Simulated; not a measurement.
**Y2CF2 (MXene monolayer): the gap up the ladder of methods**

What gap does each level of theory give for Y2CF2 (MXene monolayer), and in what time?

Program: an electronic-structure code. Level of theory: density functionals, hybrids and G0W0, plane waves, PAW. Results are calculated unless marked as measured.

Report form: the programs' logs are mostly left out.

### 1. Starting point

The cell holds 5 atoms: 1 C, 2 Y and 2 F. Cell: a = 3.555 Å, b = 3.555 Å, c = 33.400 Å, α = 90.0°, β = 90.0°, γ = 120.0°. It derives from C1F2Y2. Vacuum lies along c.

The structure was relaxed with PBE-D3(BJ). The runs that relaxed it are not among those shown. The default PAW set here is soft_2. Its files were made with PBE. The Coulomb interaction is cut off across the vacuum.

### 2. PBE on the 6×6×1 mesh

Levels along a band path and on the mesh show where this functional puts the band edges.

This step: DFT, PBE, plane waves, PAW.

File input.yaml:

```yaml
crystal:
  lattice:
    - [3.5545917742, 0.0, 0.0]
    - [-1.7772958871, 3.0783667766, 0.0]
    - [0.0, 0.0, 33.4]
  atoms:
    - { symbol: C, position: [0.0, 0.0, 0.5] }
    - { symbol: "Y", position: [0.3333333333, 0.6666666667, 0.5410538645] }
    - { symbol: "Y", position: [0.6666666667, 0.3333333333, 0.4589461355] }
    - { symbol: F, position: [0.6666666667, 0.3333333333, 0.5762566794] }
    - { symbol: F, position: [0.3333333333, 0.6666666667, 0.4237433206] }
  periodic: [true, true, false]
kpoints:
  mp_grid: { grid: [6, 6, 1] }
  band_path:
    path:
      - [0, 0, 0]
      - [0.5, 0, 0]
      - [0.3333333333333, 0.3333333333333, 0]
      - [0, 0, 0]
    npoints: 10
hamiltonian:
  xc: pbe
scf:
  occupations: { method: fermi_dirac, width: 0.02 }
  n_extra_bands: 5
output:
  eigenvalues: true
  forces: true
  stress: true
  write_density: true
  write_potential: true
  elf: true
  volumetric_format: npy
```

Started as:

```console
> dft run input.yaml --threads 4 --pin off --max-ram 17510MiB --backend cpu --events-out ev --progress --plain --runs-dir out
```

The job ended after 3.4 s (4 threads of Arm Neoverse V1, shared host; peak memory 0.65 GiB).

Numbers from this step:

```
filled bands                    : 20
gap                             : 1.111 eV
valence top at                  : Γ
conduction bottom at            : M
least direct gap                : 1.277 eV
cell height                     : 33.4 Å
thickness between outer atoms   : 5.094 Å
ionisation potential (top face) : 4.278 eV
electron affinity (top face)    : 3.168 eV
```

Over mesh and path the gap is 1.111 eV, from k = Γ to k = (0.500, 0.000, 0.000). The least direct gap found is 1.277 eV, at k = (0.500, 0.000, 0.000). The program's warnings for this run: xc potential rough in thin density.

### 3. PBE+SOC on the 6×6×1 mesh

This run has two-component orbitals with spin-orbit coupling.

This step: DFT, PBE with spin-orbit coupling, plane waves, PAW.

input.yaml, the sections that differ from step 2:

```yaml
kpoints:
  mp_grid: { grid: [6, 6, 1] }
  band_path:
    path: [[0.0, 0.0, 0.0], [0.5, 0.0, 0.0], [0.3333333333, 0.3333333333, 0.0]]
    npoints: 1
scf:
  occupations: { method: fermi_dirac, width: 0.02 }
  n_extra_bands: 10
magnetization:
  noncollinear: true
  spin_orbit: true
output:
  eigenvalues: true
  forces: true
  stress: true
# crystal, hamiltonian: as in step 2
```

It took 13 s on 4 threads; peak memory 1.4 GiB; 51 s of CPU time.

This step gave:

```yaml
gap: 1.108 eV
valence_top_at: Γ
conduction_bottom_at: M
least_direct_gap: 1.275 eV
cell_height: 33.4 Å
thickness_between_outer_atoms: 5.094 Å
ionisation_potential_top_face: 4.274 eV
electron_affinity_top_face: 3.166 eV
```

Over mesh and listed points the gap is 1.108 eV, from k = Γ to k = (0.500, 0.000, 0.000). The least direct gap found is 1.275 eV, at k = (0.500, 0.000, 0.000). PBE+SOC against PBE: 1.108 − 1.111 = −0.003 eV, with the same mesh, set of files (read in its fully relativistic form for the spin-orbit run) and cutoff, and both edges at the same k points. The spin-orbit run sees mesh and listed points alone, so its gap is an upper bound: the coupling can move an edge off these points, and the change over the zone, its sign included where it is small, is not known.

### 4. HSE06 on the 6×6×1 mesh

HSE06 mixes in a quarter of exact exchange at short range.

This step: DFT, HSE06, plane waves, PAW.

Edit input.yaml of step 3 so:

```diff
@@ -18,12 +18,7 @@
 hamiltonian:
-  xc: pbe
+  xc: hse06
 scf:
-  occupations: { method: fermi_dirac, width: 0.02 }
-  n_extra_bands: 10
-magnetization:
-  noncollinear: true
-  spin_orbit: true
+  occupations: { method: fixed }
+  n_extra_bands: 5
 output:
   eigenvalues: true
-  forces: true
-  stress: true
```

It took 74 s on 4 threads; peak memory 5.3 GiB; 4.6 min of CPU time.

This step gave:

```
gap                             : 1.896 eV
valence top at                  : Γ
conduction bottom at            : M
least direct gap                : 2.106 eV
ionisation potential (top face) : 4.643 eV
electron affinity (top face)    : 2.746 eV
exact-exchange fraction         : 0.25
```

Over mesh and listed points the gap is 1.896 eV, from k = Γ to k = (0.500, 0.000, 0.000). The least direct gap found is 2.106 eV, at k = (0.500, 0.000, 0.000). HSE06 against PBE: 1.896 − 1.111 = +0.785 eV, with the same mesh, files and cutoff, and both edges at the same k points.

### 5. G0W0@PBE, 6×6×1 mesh, 293 empty bands, screening to 50 eV

G0W0 replaces the xc potential by a self-energy built once from the orbitals of the start. Levels are corrected in the window of bands that the input names, at points of the mesh.

This step: G0W0 on PBE, plane waves, PAW.

Edit input.yaml of step 4 so:

```diff
@@ -14,11 +14,12 @@
   mp_grid: { grid: [6, 6, 1] }
-  band_path:
-    path: [[0.0, 0.0, 0.0], [0.5, 0.0, 0.0], [0.3333333333, 0.3333333333, 0.0]]
-    npoints: 1
 hamiltonian:
-  xc: hse06
+  xc: pbe
 scf:
   occupations: { method: fixed }
-  n_extra_bands: 5
-output:
-  eigenvalues: true
+  convergence: { dr2_threshold: 1.0e-10 }
+gw:
+  n_empty_bands: 293
+  ecut_chi: 50.0
+  qp_bands: [v2, c2]
+  qp_kpoints: band_edges
+  screening: { model: contour_deformation }
```

It took 73 s on 4 threads; peak memory 1.9 GiB; 4.7 min of CPU time.

Numbers from this step:

| Quantity | Value |
| --- | --- |
| bands summed | 313 |
| plane waves in the screening matrix | 279 |
| G0W0 gap over the corrected points | 1.961 eV |
| k of the valence top | 0, 0, 0 |
| k of the conduction bottom | 0, -0.5, 0 |
| starting gap on the mesh | 1.111 eV |
| Z at the valence top | 0.6921 |
| Z at the conduction bottom | 0.7224 |
| least direct G0W0 gap over the corrected points | 2.144 eV |

Over all 7 irreducible mesh points the G0W0 gap is 1.961 eV, from k = Γ to k = (0.000, -0.500, 0.000). The PBE gap of this run on the mesh is 1.111 eV. The two states that bound the G0W0 gap lie that far apart at the start, so the correction of the gap is 1.961 − 1.111 = +0.850 eV.

### 6. All levels together

Each gap is the least one over the points named; times are wall times on shared hosts, not benchmarks. A G0W0 time includes the run's own self-consistent start. Runs with listed points see these and the mesh alone, so an edge that moves elsewhere is missed. Rows marked * are further runs, not shown as steps, whose inputs differ from the G0W0 step on the same start in the columns given; solver thresholds can differ too. Rows marked ? have an edge level that the program doubts. Symmetry makes (0.500, 0.000, 0.000) and (0.000, -0.500, 0.000) one point.

```csv
level,mesh,"files, cutoff","bands summed, screening",points,gap (eV),valence top,conduction bottom,least direct gap (eV),time
PBE,6×6×1,"soft_2 PAW, 420 eV",-,mesh and path,1.111,Γ,"(0.500, 0.000, 0.000)",1.277,3.4 s
PBE+SOC,6×6×1,"soft_2 PAW, 420 eV",-,mesh and listed points,1.108,Γ,"(0.500, 0.000, 0.000)",1.275,13 s
HSE06,6×6×1,"soft_2 PAW, 420 eV",-,mesh and listed points,1.896,Γ,"(0.500, 0.000, 0.000)",2.106,74 s
G0W0@PBE*?,6×6×1,"soft_2 PAW, 420 eV","142, 28 eV",all 7 irreducible mesh points,1.856,Γ,"(0.000, -0.500, 0.000)",2.014,26 s
G0W0@PBE,6×6×1,"soft_2 PAW, 420 eV","313, 50 eV",all 7 irreducible mesh points,1.961,Γ,"(0.000, -0.500, 0.000)",2.144,73 s
```

### 7. Outcome

```yaml
pbe_over_mesh_and_path: 1.111 eV
pbe_soc_over_mesh_and_listed_points: 1.108 eV
hse06_over_mesh_and_listed_points: 1.896 eV
g0w0_pbe_313_bands_6x6x1_over_all_7_irreducible_mesh_points: 1.961 eV
known_limits: finite bands, screening cutoff and k mesh; no spin-orbit coupling in G0W0; screening cutoff under 40 eV in some runs
```

The rows run from 1.108 eV (PBE+SOC) to 1.961 eV (G0W0@PBE (313 bands, 6×6×1)). They differ in bands and screening cutoff of G0W0 and the points over which the gap was sought as well as in level, so only pairs that share these are like for like. PBE+SOC against PBE: 1.108 − 1.111 = −0.003 eV, with the same mesh, set of files (read in its fully relativistic form for the spin-orbit run) and cutoff, and both edges at the same k points. The spin-orbit run sees mesh and listed points alone, so its gap is an upper bound: the coupling can move an edge off these points, and the change over the zone, its sign included where it is small, is not known. HSE06 against PBE: 1.896 − 1.111 = +0.785 eV, with the same mesh, files and cutoff, and both edges at the same k points. G0W0@PBE (313 bands, 6×6×1) moves the gap of its own start on the mesh by 1.961 − 1.111 = +0.850 eV, between the same two levels. Both edges that PBE shows over mesh and path lie at k points where levels were corrected. Levels at other points were not corrected, so a lower G0W0 gap elsewhere in the zone is not ruled out. What spin-orbit coupling does to the G0W0 levels was not computed, so no sum with the G0W0 gap is formed. For G0W0@PBE: from 142 bands and 28 eV to 313 bands and 50 eV the gap moves by 1.961 − 1.856 = +0.105 eV; bands and screening cutoff rise together, so their parts are not told apart. Two runs can't test a law of convergence, so the limit is not known. The G0W0 runs are scalar-relativistic. No pair of G0W0 runs that differ in the mesh alone is shown (6×6×1 is a supercell whose nearest images lie 21 Å apart), so the error from the mesh is not known here. G0W0 is shown with one set of atomic data (soft_2 PAW), so the error from the files is not known here. A screening cutoff under 40 eV is crude: G0W0@PBE with 142 bands at 28 eV.

[Paths, hosts, dates, memory and timing lines, banners, echoed tables and standing remarks are left out of the program output.]

[Logs are printed without paths, hosts, clocks, repeated set-up lines and the standing remarks that a program may print on its own settings, such as how far it seeks lower states.]

[Runs of the session that timed out or met a known fault of the program may be left out.]

[Cells called generated may have been cut or substituted from an entry of the Crystallography Open Database or the Materials Project.]

[Hosts, paths, dates, database ids (printed as entryN), source tags and the programs' standing remarks are cut or masked in the printed files.]
